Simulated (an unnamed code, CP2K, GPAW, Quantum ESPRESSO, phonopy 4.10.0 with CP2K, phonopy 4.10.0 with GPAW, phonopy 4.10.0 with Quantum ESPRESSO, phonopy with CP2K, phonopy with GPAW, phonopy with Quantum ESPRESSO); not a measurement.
**ZnH2 (P-3m1): frozen phonons in the unit cell**

Aim: the zone-centre modes of ZnH2 (P-3m1) from the forces on displaced atoms, in more than one program.

Program: Quantum ESPRESSO 7.5. Level of theory: DFT LDA, plane waves, GBRV ultrasoft pseudopotentials (first level). Results are calculated unless marked as measured.

The structure was built from a prototype and need not be the compound's stable phase.

## Step 1: The structure

The structure is trigonal, space group P-3m1 (No. 164). Conventional cell: a = 3.103 Å, b = 3.103 Å, c = 5.027 Å, α = 90.00°, β = 90.00°, γ = 120.00°. Zn has 6 H at 2.19 Å nearest. Nearest to H lie 3 Zn at 2.19 Å. Farther neighbours are not listed.

As a file:

```cif
data_structure
_symmetry_space_group_name_H-M 'P 1'
_symmetry_Int_Tables_number 1
_cell_length_a 3.1030
_cell_length_b 3.1030
_cell_length_c 5.0269
_cell_angle_alpha 90.000
_cell_angle_beta 90.000
_cell_angle_gamma 120.000
_cell_volume 41.92
loop_
_atom_site_label
_atom_site_type_symbol
_atom_site_fract_x
_atom_site_fract_y
_atom_site_fract_z
_atom_site_occupancy
Zn1 Zn 0.00000 0.00000 0.00000 1
H2 H 0.33333 0.66667 0.25000 1
H3 H 0.66667 0.33333 0.75000 1
```

## Step 2: A first look

A cheap run with smearing and empty bands tells whether the crystal has a gap, which sets the smearing width and the k meshes later on.

This step: DFT LDA, scalar-relativistic, plane waves, PAW; PAW set soft_1 (unnamed code).

input.yaml

```yaml
crystal:
  lattice:
    - [3.103, 0.0, 0.0]
    - [-1.5515, 2.68728, 0.0]
    - [0.0, 0.0, 5.02686]
  atoms:
    - { symbol: Zn, position: [0.0, 0.0, 0.0] }
    - { symbol: H, position: [0.333333, 0.666667, 0.25] }
    - { symbol: H, position: [0.666667, 0.333333, 0.75] }
kpoints:
  mp_grid: { grid: [6, 6, 4] }
hamiltonian:
  xc: lda
  pseudopotentials: { kind: paw, paw: { folder: soft_1 }, xc_functional: pbe }
scf:
  occupations: { method: gaussian, width: 0.1 }
output:
  forces: true
  stress: true
  eigenvalues: true
```

The run is started by

```
> dft run input.yaml --threads 4 --pin off --max-ram 9216MiB --backend cpu --events-out ev --progress --plain --runs-dir out
```

Then come: relaxing the cell, Quantum ESPRESSO LDA; displaced cells, Quantum ESPRESSO LDA (own cell); from forces to phonons, Quantum ESPRESSO LDA (own cell); the level's own cell, GPAW LDA; forces on displaced atoms, GPAW LDA (own cell); from forces to phonons, GPAW LDA (own cell); the two compared: Quantum ESPRESSO LDA GBRV ultrasoft 45 (own cell) and GPAW LDA 650 (own cell); atoms to rest in the given cell, CP2K LDA DZVP-MOLOPT-SR-GTH; displaced cells, CP2K LDA DZVP-MOLOPT-SR-GTH; from forces to phonons, CP2K LDA DZVP-MOLOPT-SR-GTH; the two compared: Quantum ESPRESSO LDA GBRV ultrasoft 45 (own cell) and CP2K LDA DZVP-MOLOPT-SR-GTH 1200; the ladder. Settings of the main run: X LDA, P GBRV ultrasoft, cutoff 45 Ry, smearing width 0.002 Ry, 9×9×6 k-mesh, own relaxed cell on, 1×1×1 supercell, displacement 0.01 Å, n displaced cells 3.

Before running: what should come out for the highest and lowest optical mode, Quantum ESPRESSO LDA GBRV ultrasoft 45 (own cell); and highest optical zone-centre mode (first level)?

With Quantum ESPRESSO LDA the optical modes of ZnH2 at the zone centre run from 436 to 1158 cm⁻¹, so it is stable at Γ. Without the LO-TO term the highest polar mode is the transverse one. In the first level's cell, CP2K LDA DZVP-MOLOPT-SR-GTH 1200 misses Quantum ESPRESSO LDA GBRV ultrasoft 45 by 1.8 % of its highest frequency (root mean square). Each in its own relaxed cell, GPAW LDA 650 misses Quantum ESPRESSO LDA GBRV ultrasoft 45 by 0.42 % of its highest frequency (root mean square).

```
highest and lowest optical mode, Quantum ESPRESSO LDA GBRV ultrasoft 45 (own cell) : 1158 and 436 cm⁻¹
highest and lowest optical mode, GPAW LDA 650 (own cell)                           : 1164 and 439 cm⁻¹
highest and lowest optical mode, CP2K LDA DZVP-MOLOPT-SR-GTH 1200                  : 1183 and 412 cm⁻¹
highest optical zone-centre mode (no LO-TO term) (first level)                     : 1158 cm⁻¹
```

GPAW LDA 650 (own cell) and CP2K LDA DZVP-MOLOPT-SR-GTH 1200 stand 1.8 % apart by the same measure. Where modes are paired by rank, a crossing of modes can hide larger changes than these shares show. No row of the table has an imaginary mode at the zone centre; other wavevectors were not solved. No LO-TO term was added to the displaced-cell results, so polar modes near Γ lack their splitting. These are harmonic frequencies at zero temperature: anharmonic shifts and linewidths and thermal expansion are left out. The unnamed code's run uses PAW files made for PBE under another functional. The structure is a hypothetical one, built on a prototype.

Wall times in the study that this comes from, which may hold more runs than are used here (LDA, ZnH2, 3 atoms), on shared hosts:

| program | run | k-mesh | cutoff | basis | supercell | hardware | wall time |
| --- | --- | --- | --- | --- | --- | --- | --- |
| unnamed code | SCF | 6×6×4 | 420 eV | – | – | 4 threads of AMD EPYC 9B45 (Zen 5) | 0.96 s |

[Host names and launcher messages were left out of these logs when they were recorded.]

[Logs are printed without paths, hosts, clocks, repeated set-up lines and the standing remarks that a program may print on its own settings, such as how far it seeks lower states.]

[Hosts, paths, dates, database ids (printed as entryN), source tags and the programs' standing remarks are cut or masked in the printed files.]
